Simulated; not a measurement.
# Elastic response of H4C6Br2O (P2_1/c) (104 atoms)

Aim: relax H4C6Br2O (P2_1/c) (104 atoms), then change its volume and shape to read moduli from the stress.

Program: an electronic-structure code. Level of theory: Kohn-Sham DFT, PBE+D4, PAW (set soft_2), plane waves. Results are calculated unless marked as measured.

### Step 1. The starting structure

The cell holds 104 atoms: 32 H, 48 C, 16 Br and 8 O. Its edges and angles: a = 11.169 Å, b = 8.413 Å, c = 14.911 Å, α = 90.0°, β = 91.1°, γ = 90.0°. It derives from H4C6Br2O (P2_1/c), repeated 1×2×1. H4C6Br2O, space group P2_1/c, structure from the Crystallography Open Database, 1 x 2 x 1 conventional cells; every coordinate displaced by a Gaussian of 0.01 Å; bonds to H set to neutron lengths (C-H 1.089, N-H 1.015, O-H 0.983, B-H 1.19 Å) where the listed ones are shorter.

Limits known from the start: The Brillouin zone is sampled at Γ only.

### Step 2. Single point at the start

A single point comes first, to see the forces before anything moves.

input.yaml reads:

```yaml
crystal:
  lattice:
    - [11.169, 0.0, 0.0]
    - [0.0, 8.4134, 0.0]
    - [-0.27845, 0.0, 14.9084]
  atoms:
    - { symbol: H, position: [0.7903, 0.07649, 0.75376] }
    - { symbol: H, position: [0.21205, 0.32793, 0.74477] }
    - { symbol: H, position: [0.21191, 0.42382, 0.24646] }
    - { symbol: H, position: [0.78879, 0.17104, 0.25472] }
    - { symbol: H, position: [0.53871, 0.34696, 0.58946] }
    - { symbol: H, position: [0.46031, 0.09923, 0.91008] }
    - { symbol: H, position: [0.46235, 0.15328, 0.4107] }
    - { symbol: H, position: [0.53973, 0.40093, 0.09002] }
    - { symbol: H, position: [0.52112, 0.29094, 0.74683] }
    - { symbol: H, position: [0.47883, 0.04435, 0.7529] }
    - { symbol: H, position: [0.4784, 0.20717, 0.25387] }
    - { symbol: H, position: [0.52175, 0.45736, 0.24788] }
    - { symbol: H, position: [0.88677, 0.22648, 0.49] }
    - { symbol: H, position: [0.11371, 0.4787, 0.01173] }
    - { symbol: H, position: [0.11314, 0.2748, 0.51042] }
    - { symbol: H, position: [0.88614, 0.02362, 0.98806] }
    - { symbol: C, position: [0.65769, 0.20898, 0.67724] }
    - { symbol: C, position: [0.34471, 0.46185, 0.82242] }
    - { symbol: C, position: [0.34486, 0.28809, 0.32327] }
    - { symbol: C, position: [0.65559, 0.03842, 0.17764] }
    - { symbol: C, position: [0.76796, 0.13905, 0.69033] }
    - { symbol: C, position: [0.234, 0.38927, 0.8091] }
    - { symbol: C, position: [0.23307, 0.36399, 0.30952] }
    - { symbol: C, position: [0.7665, 0.11276, 0.1919] }
    - { symbol: C, position: [0.70895, 0.29397, 0.53211] }
    - { symbol: C, position: [0.29049, 0.0438, 0.96855] }
    - { symbol: C, position: [0.29126, 0.20717, 0.46703] }
    - { symbol: C, position: [0.71242, 0.45492, 0.03269] }
    - { symbol: C, position: [0.627, 0.28932, 0.60058] }
    - { symbol: C, position: [0.37397, 0.04224, 0.90016] }
    - { symbol: C, position: [0.37482, 0.20904, 0.40038] }
    - { symbol: C, position: [0.62529, 0.4593, 0.09811] }
    - { symbol: C, position: [0.84729, 0.14343, 0.62221] }
    - { symbol: C, position: [0.15374, 0.39479, 0.87737] }
    - { symbol: C, position: [0.15186, 0.35483, 0.37808] }
    - { symbol: C, position: [0.84703, 0.1064, 0.12289] }
    - { symbol: C, position: [0.82083, 0.22188, 0.54277] }
    - { symbol: C, position: [0.17755, 0.47287, 0.95757] }
    - { symbol: C, position: [0.1772, 0.27846, 0.45705] }
    - { symbol: C, position: [0.82306, 0.02685, 0.04206] }
    - { symbol: Br, position: [5.0e-05, 0.05107, 0.63904] }
    - { symbol: Br, position: [0.99896, 0.30313, 0.86062] }
    - { symbol: Br, position: [0.99986, 0.44797, 0.36175] }
    - { symbol: Br, position: [0.00028, 0.199, 0.13957] }
    - { symbol: Br, position: [0.67295, 0.39749, 0.42312] }
    - { symbol: Br, position: [0.32737, 0.14598, 0.07702] }
    - { symbol: Br, position: [0.32789, 0.10271, 0.57783] }
    - { symbol: Br, position: [0.67235, 0.35371, 0.92236] }
    - { symbol: O, position: [0.57471, 0.19998, 0.74606] }
    - { symbol: O, position: [0.42586, 0.45015, 0.75144] }
    - { symbol: O, position: [0.42532, 0.2972, 0.25274] }
    - { symbol: O, position: [0.57481, 0.05035, 0.24726] }
    - { symbol: H, position: [0.78867, 0.57886, 0.754] }
    - { symbol: H, position: [0.2112, 0.82862, 0.74492] }
    - { symbol: H, position: [0.21167, 0.92359, 0.24559] }
    - { symbol: H, position: [0.78762, 0.67386, 0.25516] }
    - { symbol: H, position: [0.53961, 0.84619, 0.5894] }
    - { symbol: H, position: [0.46069, 0.59769, 0.90959] }
    - { symbol: H, position: [0.46143, 0.65335, 0.41075] }
    - { symbol: H, position: [0.54009, 0.90203, 0.0896] }
    - { symbol: H, position: [0.52023, 0.79125, 0.74683] }
    - { symbol: H, position: [0.47838, 0.54312, 0.75271] }
    - { symbol: H, position: [0.47926, 0.70717, 0.25326] }
    - { symbol: H, position: [0.52127, 0.95705, 0.24667] }
    - { symbol: H, position: [0.88721, 0.72704, 0.48845] }
    - { symbol: H, position: [0.11369, 0.97684, 0.01076] }
    - { symbol: H, position: [0.11305, 0.77343, 0.51334] }
    - { symbol: H, position: [0.88699, 0.52355, 0.98785] }
    - { symbol: C, position: [0.65589, 0.71024, 0.67881] }
    - { symbol: C, position: [0.34385, 0.96263, 0.82315] }
    - { symbol: C, position: [0.3434, 0.78824, 0.32141] }
    - { symbol: C, position: [0.65454, 0.54085, 0.17727] }
    - { symbol: C, position: [0.76673, 0.63855, 0.69012] }
    - { symbol: C, position: [0.23371, 0.88797, 0.80678] }
    - { symbol: C, position: [0.23405, 0.86077, 0.30852] }
    - { symbol: C, position: [0.7674, 0.61474, 0.19167] }
    - { symbol: C, position: [0.71147, 0.79533, 0.53245] }
    - { symbol: C, position: [0.28921, 0.54499, 0.96746] }
    [... 20 atom lines left out ...]
    - { symbol: Br, position: [0.32957, 0.60401, 0.57764] }
    - { symbol: Br, position: [0.67118, 0.85235, 0.92154] }
    - { symbol: O, position: [0.57569, 0.69817, 0.74798] }
    - { symbol: O, position: [0.42615, 0.95023, 0.7529] }
    - { symbol: O, position: [0.42645, 0.7977, 0.25319] }
    - { symbol: O, position: [0.57659, 0.55016, 0.24692] }
kpoints:
  mp_grid: { grid: [1, 1, 1] }
hamiltonian:
  xc: pbe
  dispersion: d4
scf:
  occupations: { method: fixed }
output:
  forces: true
```

On the command line:

```console
$ dft run input.yaml --threads 4 --pin off --max-ram 8192MiB --backend cpu --events-out ev --progress --plain --runs-dir out
```

Numbers of over 12 decimals in the logs are rounded to 6 here.

The program printed:

```text
[...]
Pseudopotentials: kind: paw
Pseudopotential: H, paw, valence charge 1, recommended cutoff 420 eV (normal), H.paw
Pseudopotential: C, paw, valence charge 4, recommended cutoff 420 eV (normal), C.paw
Pseudopotential: Br, paw, valence charge 7, recommended cutoff 420 eV (normal), Br.paw
Pseudopotential: O, paw, valence charge 6, recommended cutoff 420 eV (normal), O.paw
[... 5 lines on functional and potentials left out ...]
Crystal: 104 atoms, lattice volume = 1400.931 Å³
Basis set: ecut = 420 eV, 27407 PW (Γ), exchange–correlation on 150×120×200 points (8 copies of the dense FFT grid, shifted against one another)
Bands: 296, of which v1, the nominal top of the filled ones, is band 192 counted from 1 (191 counted from 0)
Symmetry: 1 space group operations
Space group: P1 (ITA 1), of the structure as read, at distance tolerance 1.1e-4 Å
k-points: 1
[... 9 lines on functional and potentials left out ...]
Initial density: superposition of atomic densities (neutral atoms: chi_scale 0, normalization atom), corrected by the library's trained network
Initial wavefunctions: pseudopotential atomic-orbital guess
[...]
SCF iter   1: F=—  HF=-61625.741542 eV  |F-HF|=—  |Δ(HF+E_count)|=         —  Δρ=3.05e-3  dr2=1.16e-1  ethr=1.77e-3  ⟨swp⟩=6.0  Hψ=1096  notcnv=0  defer=100
preconditioner: auto → Resta (q_TF=auto, 2.199 Å⁻¹)  ε∞=2.8  [insulator: Δε(μ)=3.778 eV  Ē_g=14.056 eV  n_scr=236 (ndim 8)  ℏωp=19.0 eV  f_vac=0.076  ε∞_Penn≈2.8]
SCF iter   2: F=—  HF=-61625.739118 eV  |F-HF|=—  |Δ(HF+E_count)|=   2.42e-3  Δρ=1.53e-3  dr2=2.22e-2  ethr=3.02e-5  ⟨swp⟩=2.0  Hψ=482  notcnv=0  defer=102
SCF iter   3: F=—  HF=-61625.744740 eV  |F-HF|=—  |Δ(HF+E_count)|=   5.62e-3  Δρ=5.55e-4  dr2=4.43e-3  ethr=5.79e-6  ⟨swp⟩=2.0  Hψ=392  notcnv=0  defer=54
automatic band count: iteration 3 solves 248 bands in place of 296: the levels show a gap, and the empty bands left out lie too high to hold charge; the band table lists the bands solved (type scf.n_extra_bands for more)
SCF iter   4: F=—  HF=-61625.745285 eV  |F-HF|=—  |Δ(HF+E_count)|=   5.45e-4  Δρ=1.39e-4  dr2=3.03e-4  ethr=1.15e-6  ⟨swp⟩=2.0  Hψ=392  notcnv=0  defer=54
SCF iter   5: F=—  HF=-61625.745567 eV  |F-HF|=—  |Δ(HF+E_count)|=   2.82e-4  Δρ=5.31e-5  dr2=3.87e-5  ethr=7.89e-8  ⟨swp⟩=2.0  Hψ=390  notcnv=0  defer=50
SCF iter   6: F=—  HF=-61625.743925 eV  |F-HF|=—  |Δ(HF+E_count)|=   1.64e-3  Δρ=2.09e-5  dr2=8.39e-6  ethr=1.01e-8  ⟨swp⟩=2.0  Hψ=435  notcnv=0  defer=50
SCF iter   7: F=—  HF=-61625.743927 eV  |F-HF|=—  |Δ(HF+E_count)|=   2.26e-6  Δρ=5.50e-6  dr2=4.59e-7  ethr=2.18e-9  ⟨swp⟩=2.0  Hψ=389  notcnv=0  defer=50
SCF iter   8: F=-61625.743928 eV  HF=-61625.743928 eV  |F-HF|=3.59e-9  |Δ(HF+E_count)|=   3.45e-7  Δρ=2.26e-6  dr2=7.92e-8  ethr=2.60e-11  ⟨swp⟩=5.0  Hψ=799  notcnv=0
SCF 1 converged in 8 iterations: F = -61625.743928 eV  dr2 = 7.92e-8
[...]
SCF converged after 8 iterations
Free energy (F): -61625.743928 eV
Harris-Foulkes:  -61625.743928 eV  (|F-HF|=3.59e-9)
Internal energy: -61625.743928 eV  (E = F + TS)
E sigma→0 (E₀):  -61625.743928 eV
Fermi energy:    1.397385 eV
--- Per-component energies (eV) ---
[...]
Σ components = -61625.743928   (vs F -61625.743928, Δ=0.00e0)
--- Forces (eV/Å), atoms counted from 1 ---
  atom   1  H     -0.21927555     0.30219597    -0.43990313
  atom   2  H      0.21119201     0.34412164     0.64151853
  atom   3  H      0.07745930    -0.00068292     0.02644183
  atom   4  H     -0.07737483     0.11117996     0.16905369
[...]
atom 104  O     -0.20644584     0.07941803     0.31726456
  max |Σ_I F_I| component: 1.60e-5 eV/Å
```

Run time: 12 s. Hardware: 4 threads of Arm Neoverse V1, shared host; peak memory 1.4 GiB; 41 s of CPU time.

Reading the cycles: dr2 is the Hartree energy of the density residual (eV), the measure of convergence; HF is the Harris–Foulkes estimate of the energy, which meets the free energy F at convergence.

The r.m.s. force at the start is 0.58 eV/Å.

### Step 3. Cell and atoms relaxed

Cell and atoms are freed together, to release stress as well as forces.

input.yaml reads:

```yaml
crystal:
  lattice:
    - [11.169, 0.0, 0.0]
    - [0.0, 8.4134, 0.0]
    - [-0.27845, 0.0, 14.9084]
  atoms:
    [... the 104 atom lines of step 2 ...]
kpoints:
  mp_grid: { grid: [1, 1, 1] }
hamiltonian:
  xc: pbe
  dispersion: d4
scf:
  occupations: { method: fixed }
output:
  forces: true
relax:
  f_tol: 0.05
  max_steps: 150
  cell: {}
```

The program printed:

```text
[...]
Crystal: 104 atoms, lattice volume = 1400.931 Å³
Basis set: ecut = 420 eV, 27407 PW (Γ), exchange–correlation on 150×120×200 points (8 copies of the dense FFT grid, shifted against one another)
Bands: 296, of which v1, the nominal top of the filled ones, is band 192 counted from 1 (191 counted from 0)
Symmetry: 1 space group operations
[...]
k-points: 1
[...]
SCF iter   1: F=—  HF=-61625.741538 eV  |F-HF|=—  |Δ(HF+E_count)|=         —  Δρ=3.05e-3  dr2=1.16e-1  ethr=1.77e-3  ⟨swp⟩=6.0  Hψ=1096  notcnv=0  defer=100
[...]
SCF iter   8: F=-61625.743928 eV  HF=-61625.743928 eV  |F-HF|=3.72e-9  |Δ(HF+E_count)|=   3.45e-7  Δρ=2.26e-6  dr2=7.91e-8  ethr=2.60e-11  ⟨swp⟩=5.0  Hψ=799  notcnv=0
SCF 1 converged in 8 iterations: F = -61625.743928 eV  dr2 = 7.91e-8
[...]
relax step   1: F+E_penalty+E_count = -61625.74392752 eV  Δ(F+E_penalty+E_count) = +0.000e0 eV  max|allowed force component| = 2.278e0 eV/Å  Δτ_max = 0.0000 Å  P = +1.167 GPa  Ω = 1400.931 Å³  (8 SCF iters, dr2 threshold 1.00e-7 eV, accepted)
[...]
relax step   2: F+E_penalty+E_count = -61626.33591778 eV  Δ(F+E_penalty+E_count) = -5.920e-1 eV  max|allowed force component| = 1.060e0 eV/Å  Δτ_max = 0.1344 Å  P = +0.174 GPa  Ω = 1416.204 Å³  energy of the carried Pulay correction = -2.859e-2 eV  (7 SCF iters, dr2 threshold 1.04e-5 eV, accepted)
[...]
relax step   3: F+E_penalty+E_count = -61626.47324993 eV  Δ(F+E_penalty+E_count) = -1.373e-1 eV  max|allowed force component| = 2.342e-1 eV/Å  Δτ_max = 0.1487 Å  P = -0.006 GPa  Ω = 1412.025 Å³  energy of the carried Pulay correction = -2.080e-2 eV  (7 SCF iters, dr2 threshold 1.04e-5 eV, accepted)
[...]
relax step   4: F+E_penalty+E_count = -61626.48342564 eV  Δ(F+E_penalty+E_count) = -1.018e-2 eV  max|allowed force component| = 9.676e-2 eV/Å  Δτ_max = 0.1471 Å  P = -0.053 GPa  Ω = 1411.931 Å³  energy of the carried Pulay correction = -2.062e-2 eV  (7 SCF iters, dr2 threshold 3.43e-6 eV, accepted)
[...]
relax step   5: F+E_penalty+E_count = -61626.51415663 eV  Δ(F+E_penalty+E_count) = -3.073e-2 eV  max|allowed force component| = 1.958e-2 eV/Å  Δτ_max = 0.0606 Å  P = -0.001 GPa  Ω = 1407.808 Å³  energy of the carried Pulay correction = -1.291e-2 eV  (7 SCF iters, dr2 threshold 5.85e-7 eV, accepted)
relax step   6: F+E_penalty+E_count = -61626.53605428 eV  Δ(F+E_penalty+E_count) = -2.190e-2 eV  max|allowed force component| = 1.961e-2 eV/Å  Δτ_max = 0.0000 Å  P = +0.015 GPa  Ω = 1407.808 Å³  stress off target by 1.11e-1 GPa  SCF on the basis re-selected at this cell (its energy is not comparable with the rows above)  (6 SCF iters)
[...]
relax step   7: F+E_penalty+E_count = -61626.52848608 eV  Δ(F+E_penalty+E_count) = +7.568e-3 eV  max|allowed force component| = 1.792e-2 eV/Å  Δτ_max = 0.0236 Å  P = -0.023 GPa  Ω = 1413.330 Å³  energy of the carried Pulay correction = -1.327e-2 eV  (9 SCF iters, dr2 threshold 3.09e-8 eV, accepted)
[...]
relax step   8: F+E_penalty+E_count = -61626.54812259 eV  Δ(F+E_penalty+E_count) = -1.964e-2 eV  max|allowed force component| = 1.813e-2 eV/Å  Δτ_max = 0.0000 Å  P = -0.020 GPa  Ω = 1413.330 Å³  stress off target by 4.89e-2 GPa  SCF on the basis re-selected at this cell (its energy is not comparable with the rows above)  (5 SCF iters)
[...]
SCF converged after 5 iterations
Free energy (F): -61626.548123 eV
[...]
Internal energy: -61626.548123 eV  (E = F + TS)
E sigma→0 (E₀):  -61626.548123 eV
Fermi energy:    1.378380 eV
[...]
Σ components = -61626.548123   (vs F -61626.548123, Δ=0.00e0)
--- Forces (eV/Å), atoms counted from 1 ---
  atom   1  H      0.00316914     0.00206488     0.00358129
  atom   2  H     -0.00183213     0.00267410    -0.00324603
  atom   3  H     -0.00503210    -0.00084636    -0.00391970
  atom   4  H      0.00221604    -0.00224863     0.00389588
[...]
atom 104  O      0.00776353     0.00817658    -0.00360428
  max |Σ_I F_I| component: 4.09e-6 eV/Å
--- Stress (GPa, compression-positive) ---
       -0.037565      -0.000420       0.016542
       -0.000420       0.003315      -0.000286
        0.016546      -0.000286      -0.024876
  P = ⅓ Tr σ = -0.0197 GPa (-0.197 kbar)
--- Relaxed structure (6 steps of the walk, 6 accepted, 2 SCFs on fresh bases) ---
  F+E_penalty+E_count = -61626.54812259 eV   max|allowed force component| = 1.813e-2 eV/Å   (the final SCF, on the basis selected at the relaxed cell)
  cell:  # Å, volume = 1413.3301 Å³
    - [11.105625, 0.000240554, -0.059303]
    - [0.000181205, 8.590975, -0.000217788]
    - [-0.356028, -0.000391914, 14.815417]
  atoms:
    - { symbol: H, position: [0.785060, 0.070468, 0.753578] }
    - { symbol: H, position: [0.215144, 0.320711, 0.745999] }
    - { symbol: H, position: [0.214944, 0.429697, 0.246139] }
    - { symbol: H, position: [0.785361, 0.179598, 0.254034] }
[...]
- { symbol: O, position: [0.571729, 0.554688, 0.248233] }
```

Elapsed: 81 s, on 4 threads; peak memory 1.4 GiB.

The relaxation converged after 6 steps, with a largest force component of 0.018 eV/Å.

### Step 4. Single point at the relaxed geometry

One more single point at the end of the walk gives the fuller output and checks the residual forces.

input.yaml reads:

```yaml
crystal:
  lattice:
    - [11.10563, 0.00024, -0.0593]
    - [0.00018, 8.59097, -0.00022]
    - [-0.35603, -0.00039, 14.81542]
  atoms:
    - { symbol: H, position: [0.78506, 0.07047, 0.75358] }
    - { symbol: H, position: [0.21514, 0.32071, 0.746] }
    - { symbol: H, position: [0.21494, 0.4297, 0.24614] }
    - { symbol: H, position: [0.78536, 0.1796, 0.25403] }
    - { symbol: H, position: [0.53648, 0.34894, 0.59227] }
    - { symbol: H, position: [0.46354, 0.09864, 0.90719] }
    [... 92 atom lines left out ...]
    - { symbol: Br, position: [0.32985, 0.58817, 0.57278] }
    - { symbol: Br, position: [0.67075, 0.83833, 0.9272] }
    - { symbol: O, position: [0.57187, 0.69541, 0.74871] }
    - { symbol: O, position: [0.42836, 0.945, 0.75149] }
    - { symbol: O, position: [0.42864, 0.80476, 0.25144] }
    - { symbol: O, position: [0.57173, 0.55469, 0.24823] }
kpoints:
  mp_grid: { grid: [1, 1, 1] }
hamiltonian:
  xc: pbe
  dispersion: d4
scf:
  occupations: { method: fixed }
output:
  forces: true
  stress: true
  populations: true
  dos:
    method: { smearing: { sigma: 0.15 } }
    de: 0.1
    projected: { site_lists: { Br: [Br], C: [C], H: [H], O: [O] } }
  eigenvalues: true
  write_density: true
  write_potential: true
  volumetric_format: npy
  elf: true
```

The program printed:

```text
[...]
Crystal: 104 atoms, lattice volume = 1413.330 Å³
Basis set: ecut = 420 eV, 27717 PW (Γ), exchange–correlation on 150×120×200 points (8 copies of the dense FFT grid, shifted against one another)
Bands: 296, of which v1, the nominal top of the filled ones, is band 192 counted from 1 (191 counted from 0)
Symmetry: 1 space group operations
[...]
k-points: 1
[...]
SCF iter   1: F=—  HF=-61626.539346 eV  |F-HF|=—  |Δ(HF+E_count)|=         —  Δρ=2.98e-3  dr2=1.10e-1  ethr=1.77e-3  ⟨swp⟩=5.0  Hψ=1153  notcnv=0  defer=100
[...]
SCF iter   8: F=-61626.548122 eV  HF=-61626.548122 eV  |F-HF|=1.87e-8  |Δ(HF+E_count)|=   3.79e-7  Δρ=2.13e-6  dr2=7.50e-8  ethr=2.60e-11  ⟨swp⟩=26.0  Hψ=3170  notcnv=0
SCF 1 converged in 8 iterations: F = -61626.548122 eV  dr2 = 7.50e-8
[...]
SCF converged after 8 iterations
Free energy (F): -61626.548122 eV
[...]
Internal energy: -61626.548122 eV  (E = F + TS)
E sigma→0 (E₀):  -61626.548122 eV
Fermi energy:    1.378351 eV
[...]
--- Forces (eV/Å), atoms counted from 1 ---
  atom   1  H      0.00303133     0.00208972     0.00338108
  atom   2  H     -0.00182051     0.00202915    -0.00447718
  atom   3  H     -0.00473017    -0.00051628    -0.00467049
  atom   4  H      0.00236180    -0.00200296     0.00413203
  atom   5  H     -0.00449400    -0.00435083     0.00465462
  atom   6  H      0.00233616    -0.00412449    -0.00177564
  atom   7  H      0.00502179     0.00416478    -0.00489575
  atom   8  H     -0.00594372     0.00492058     0.00389118
  atom   9  H      0.00661132     0.00181306    -0.00886441
  atom  10  H     -0.00876953    -0.00154219     0.00720359
  atom  11  H     -0.00545971    -0.00533417     0.00969421
  atom  12  H      0.00978706    -0.00025984    -0.00997231
  atom  13  H      0.00044995     0.00363996     0.00001076
  atom  14  H     -0.00208609     0.00134979    -0.00161988
[...]
atom 103  O     -0.00410421     0.00581887     0.00324351
  atom 104  O      0.00515784     0.00770395    -0.00125559
  max |Σ_I F_I| component: 2.83e-5 eV/Å
--- Stress (GPa, compression-positive) ---
       -0.038901      -0.000632       0.015375
       -0.000632       0.002712       0.000515
        0.015379       0.000515      -0.023712
  P = ⅓ Tr σ = -0.0200 GPa (-0.200 kbar)
--- Band table (eV) ---
[...]
--- Löwdin populations: 104 sites ---
  site symbol       q [e]
     0      H      0.7814
     1      H      0.7814
     2      H      0.7814
[...]
103      O      6.4477
  spilling = 0.009971 (of n_electrons = 384.000000)
```

Elapsed: 20 s, on 4 threads; peak memory 1.5 GiB.

Read from the output:

```yaml
free_energy: -61626.5481 eV
free_energy_per_atom: -592.5630 eV/atom
scf_cycles: 8
pressure: -0.01997 GPa
r_m_s_force_component: 0.00536 eV/Å
longest_force: 0.02357 eV/Å
fermi_energy: 1.378 eV
spacing_of_highest_filled_and_lowest_empty_level: 3.724 eV
spilling_of_the_projection: 0.009971
```

(Continued in part 2 of 3.)

[Logs are printed without paths, hosts, clocks, repeated set-up lines and the standing remarks that a program may print on its own settings, such as how far it seeks lower states.]

[Hosts, paths, dates, database ids (printed as entryN), source tags and the programs' standing remarks are cut or masked in the printed files.]
